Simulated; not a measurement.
# Metal on semiconductor: Si/CdCl2/Be, part 5 of 5

Is Si/CdCl2/Be a contact for electrons or for holes? The semiconductor is Si diamond(111), undoped, with its far face capped by hydrogen, and the metal is Be hcp(0001) sqrt3 x sqrt3, with CdCl2 1T layers between them (two layers in the relaxed core). After relaxation the nearest pair at the metal is Be–Cl at 3.29 Å, along the normal, too long for a bond. The common net has a side of 3.86 Å, which strains the semiconductor by -0.2 %, the layer between by +0.0 % and the metal by -1.4 %, against typed lattice constants near PBE's. The first steps treat the bulk crystals alone.

PBE+D3(BJ) DFT, plane waves, PAW files (the session's first sound run).

So far. Step 5 (The contact's transmission, atomic planes in the …): The semiconductor's channels close between -0.30 and +0.30 eV. In the worse lead the potential repeats within 93 meV, which the program flags as too much for a lead, so the metal lead, which has this step, is on the short side. At one or more of this run's solves the program warned of density in the dipole ramp over its bound, where dipole, forces and levels can be off.

### Step 8. A check of the settings

This step: PBE DFT, plane waves, PAW files; ballistic transmission by layer matching between semi-infinite leads; changed: output.transmission.kmesh = [9, 9].

System of this step: Si/CdCl2/Be. The cell holds 52 atoms: 12 Si, 2 Cl, 1 Cd, 36 Be and 1 H. Its edges and angles: a = 3.860 Å, b = 3.860 Å, c = 60.617 Å, α = 90.0°, β = 90.0°, γ = 120.0°. Regions: left electrode, 12 atoms (12 Si); barrier, 3 atoms (2 Cl and 1 Cd); right electrode, 36 atoms (36 Be). Vacuum lies along c.

It is meant to test whether the mesh across the current is converged. Where the input is shown as a difference, that is against the step before, not the twin.

The input, input.yaml:

```yaml
crystal:
  lattice:
    - [3.86, 0.0, 0.0]
    - [-1.93, 3.3428580586, 0.0]
    - [0.0, 0.0, 60.6172636192]
  atoms:
    - { symbol: Si, position: [0.0, 0.0, 0.1402240796] }
    - { symbol: Si, position: [0.33333333, 0.66666667, 0.1529572555] }
    - { symbol: Si, position: [0.33333333, 0.66666667, 0.1917094827] }
    - { symbol: Si, position: [0.66666667, 0.33333333, 0.2044426586] }
    - { symbol: Si, position: [0.66666667, 0.33333333, 0.2431948858] }
    - { symbol: Si, position: [0.0, 0.0, 0.2559280617] }
    - { symbol: Si, position: [0.0, 0.0, 0.2946802889] }
    - { symbol: Si, position: [0.33333333, 0.66666667, 0.3074134648] }
    - { symbol: Si, position: [0.33333333, 0.66666667, 0.346165692] }
    - { symbol: Si, position: [0.66666667, 0.33333333, 0.3588988679] }
    - { symbol: Si, position: [0.66666667, 0.33333333, 0.3979400538] }
    - { symbol: Si, position: [0.0, 0.0, 0.4082151814] }
    - { symbol: Cl, position: [0.0, 0.0, 0.4634563855] }
    - { symbol: Cd, position: [0.66666667, 0.33333333, 0.4875876785] }
    - { symbol: Cl, position: [0.33333333, 0.66666667, 0.5111333215] }
    - { symbol: Be, position: [0.33333333, 0.66666667, 0.5654506505] }
    - { symbol: Be, position: [0.66666667, 0.33333333, 0.565957152] }
    - { symbol: Be, position: [0.0, 0.0, 0.5659357075] }
    - { symbol: Be, position: [0.6674646, 0.0007337, 0.5956502585] }
    - { symbol: Be, position: [0.9992663, 0.6667309, 0.5956502585] }
    - { symbol: Be, position: [0.3332691, 0.3325354, 0.5956502585] }
    - { symbol: Be, position: [0.33333333, 0.66666667, 0.6249120205] }
    - { symbol: Be, position: [0.66666667, 0.33333333, 0.6249120205] }
    - { symbol: Be, position: [0.0, 0.0, 0.6249120205] }
    - { symbol: Be, position: [0.66666667, 0.0, 0.6537575012] }
    - { symbol: Be, position: [0.0, 0.66666667, 0.6537575012] }
    - { symbol: Be, position: [0.33333333, 0.33333333, 0.6537575012] }
    - { symbol: Be, position: [0.33333333, 0.66666667, 0.6826029818] }
    - { symbol: Be, position: [0.66666667, 0.33333333, 0.6826029818] }
    - { symbol: Be, position: [0.0, 0.0, 0.6826029818] }
    - { symbol: Be, position: [0.66666667, 0.0, 0.7114484624] }
    - { symbol: Be, position: [0.0, 0.66666667, 0.7114484624] }
    - { symbol: Be, position: [0.33333333, 0.33333333, 0.7114484624] }
    - { symbol: Be, position: [0.33333333, 0.66666667, 0.740293943] }
    - { symbol: Be, position: [0.66666667, 0.33333333, 0.740293943] }
    - { symbol: Be, position: [0.0, 0.0, 0.740293943] }
    - { symbol: Be, position: [0.66666667, 0.0, 0.7691394237] }
    - { symbol: Be, position: [0.0, 0.66666667, 0.7691394237] }
    - { symbol: Be, position: [0.33333333, 0.33333333, 0.7691394237] }
    - { symbol: Be, position: [0.33333333, 0.66666667, 0.7979849043] }
    - { symbol: Be, position: [0.66666667, 0.33333333, 0.7979849043] }
    - { symbol: Be, position: [0.0, 0.0, 0.7979849043] }
    - { symbol: Be, position: [0.66666667, 0.0, 0.8268303849] }
    - { symbol: Be, position: [0.0, 0.66666667, 0.8268303849] }
    - { symbol: Be, position: [0.33333333, 0.33333333, 0.8268303849] }
    - { symbol: Be, position: [0.33333333, 0.66666667, 0.8556758656] }
    - { symbol: Be, position: [0.66666667, 0.33333333, 0.8556758656] }
    - { symbol: Be, position: [0.0, 0.0, 0.8556758656] }
    - { symbol: Be, position: [0.66666667, 0.0, 0.8845213462] }
    - { symbol: Be, position: [0.0, 0.66666667, 0.8845213462] }
    - { symbol: Be, position: [0.33333333, 0.33333333, 0.8845213462] }
    - { symbol: H, position: [0.0, 0.0, 0.1154786538] }
kpoints:
  mp_grid: { grid: [8, 8, 1] }
scf:
  occupations: { method: fermi_dirac, width: 0.1 }
  max_iter: 150
hamiltonian:
  xc: pbe
efield:
  axis: 3
  dipole_correction: true
output:
  transmission:
    kmesh: [9, 9]
    e_range: [-2.5, 2.5]
    de: 0.05
    leads: [[4, 6], [33, 39]]
  dos: { projected: true, e_range: [-6, 5], de: 0.05 }
  write_potential: true
  write_density: true
  volumetric_format: npy
```

The run is started by

```bash
dft run input.yaml --threads 4 --pin off --max-ram 16384MiB --backend cpu --events-out ev --progress --plain --runs-dir out
```

Numbers of over 12 decimals in the logs are rounded to 6 here.

The program printed:

```text
[...]
Crystal: 52 atoms, lattice volume = 782.171 Å³
Basis set: ecut = 420 eV, 15407 PW (Γ)
Bands: 130, of which v1, the nominal top of the filled ones, is band 78 counted from 1 (77 counted from 0)
Symmetry: 3 space group operations
[...]
k-points: 12 of 64 (time reversal used)
[...]
SCF iter   1: F=—  HF=-21397.667648 eV  |F-HF|=—  |Δ(HF+E_count)|=         —  Δρ=4.64e-3  dr2=3.28e1  ethr=1.77e-3  p=-0.089 e·Å  D=-2.05e-2 V/Å  ΔV_dip=1.24 eV  dr2_dipole=2.22e1  V_vac-E_F(+/−)=5.31/4.11 eV  ⟨swp⟩=12.2  Hψ=12319  notcnv=0  defer=178
[...]
SCF iter  15: F=-21397.444802 eV  HF=-21397.444802 eV  |F-HF|=1.83e-8  |Δ(HF+E_count)|=   2.91e-8  Δρ=5.80e-7  dr2=1.33e-8  ethr=6.45e-11  p=-0.074 e·Å  D=-1.70e-2 V/Å  ΔV_dip=1.03 eV  dr2_dipole=9.29e-9  V_vac-E_F(+/−)=5.37/4.34 eV  ⟨swp⟩=19.9  Hψ=8496  notcnv=0
[...]
SCF 1 converged in 15 iterations: F = -21397.444802 eV  dr2 = 1.33e-8
[...]
transmission: 73 of 720 steps passed
transmission: 144 of 720 steps passed
[...]
transmission: 720 of 720 steps passed
[...]
SCF converged after 15 iterations
Free energy (F): -21397.444802 eV
[...]
Internal energy: -21397.227322 eV  (E = F + TS)
E sigma→0 (E₀):  -21397.336062 eV
Entropy (-TS):   -0.217480 eV (-4.182 meV/atom)
Fermi energy:    4.400020 eV
Dipole field:    D = -0.017110 V/Å  (p = -0.073960 e·Å, saw-weighted, corrected)
Work function:   Φ+ = 5.3704 eV (in doubt: plateau slope 6.9e-2 eV/Å)   Φ− = 4.3408 eV
[...]
--- Band table (eV; the first three rows and the last of 12) ---
  k-point 0: bands = [... 74 lower, 3.7737, 3.7737, 3.8258, 3.8258, 3.9722, 3.9835, 3.9835, 4.0382, ... 48 higher]
  k-point 1: bands = [... 74 lower, 4.0536, 4.1958, 4.4002, 4.6241, 4.7392, 4.7815, 4.8897, 4.9658, ... 48 higher]
  k-point 2: bands = [... 74 lower, 3.3165, 3.8172, 4.5218, 4.7253, 5.2551, 5.3944, 5.6295, 5.8985, ... 48 higher]
  k-point 11: bands = [... 74 lower, 4.0049, 4.2006, 4.4336, 4.4863, 4.8672, 4.9118, 5.7358, 5.7754, ... 48 higher]
--- Transmission ---
  basis      : 121 plane waves across, 48 finite elements along
  points     : 15, standing for a mesh of 9 x 9
[...]
channels       : 0.000000e0 a spin
[...]
slowest decay  : 0.0791 /Å at (0.0000, 0.0000)
[...]
channels       : 5.432099e-1 a spin
[...]
slowest decay  : 0.0366 /Å at (0.3333, 0.2222)
  junction   : crystal 0 to crystal 1, 16.30 to 42.91 Å
    transmission   : 0.000000e0 a spin
[...]
```

Elapsed: 3.6 min, on 4 threads of Arm Neoverse V2, shared host; peak memory 2.9 GiB; 14 min of CPU time.

This number moved little. The mean transmission between -2.50 and +2.50 eV is 0.00904 against 0.00914 in the twin: a change of -1 %, at 0.72 times the CPU time.

Side by side:

| quantity | this run | sound run | difference |
| --- | --- | --- | --- |
| channels of the upper lead | 0.54321 | 0.51389 | 0.0293 |

One result that differs is the channels of the upper lead, 0.543 against 0.514.

### Step 9. What came out

| Property | Result |
| --- | --- |
| valence edge of the semiconductor lead against the Fermi level, 3 planes | -0.30 eV |
| conduction edge of the semiconductor lead against the Fermi level, 3 planes | +0.30 eV |
| valence edge of the semiconductor lead against the Fermi level, 9 planes | -0.30 eV |
| conduction edge of the semiconductor lead against the Fermi level, 9 planes | +0.30 eV |

The metal's Fermi level lies in the gap of the semiconductor, 0.30 eV under the first conduction channel and 0.30 eV over the last valence one, as read in the lead, away from the contact; bands can bend on the way there. The edges are read from the typed mesh and energy grid, to 0.05 eV at best. Adding 6 atomic planes to the layer under the metal moves the conduction edge by +0.00 eV, about one grid step or less. The semiconductor is undoped and only a few nanometres thick, with its far face capped by hydrogen. A semilocal functional narrows gaps, and the two barriers add up to the gap, so their sum is too small. No spin-orbit coupling, phonons, disorder or image charges enter; the interfaces are ordered, one cell wide and lattice-matched by strain. Semilocal gaps are too small, which can bring a band edge of the barrier nearer to the Fermi level than it is.

[Logs are printed without paths, hosts, clocks, repeated set-up lines and the standing remarks that a program may print on its own settings, such as how far it seeks lower states.]

[Hosts, paths, dates, database ids (printed as entryN), source tags and the programs' standing remarks are cut or masked in the printed files.]
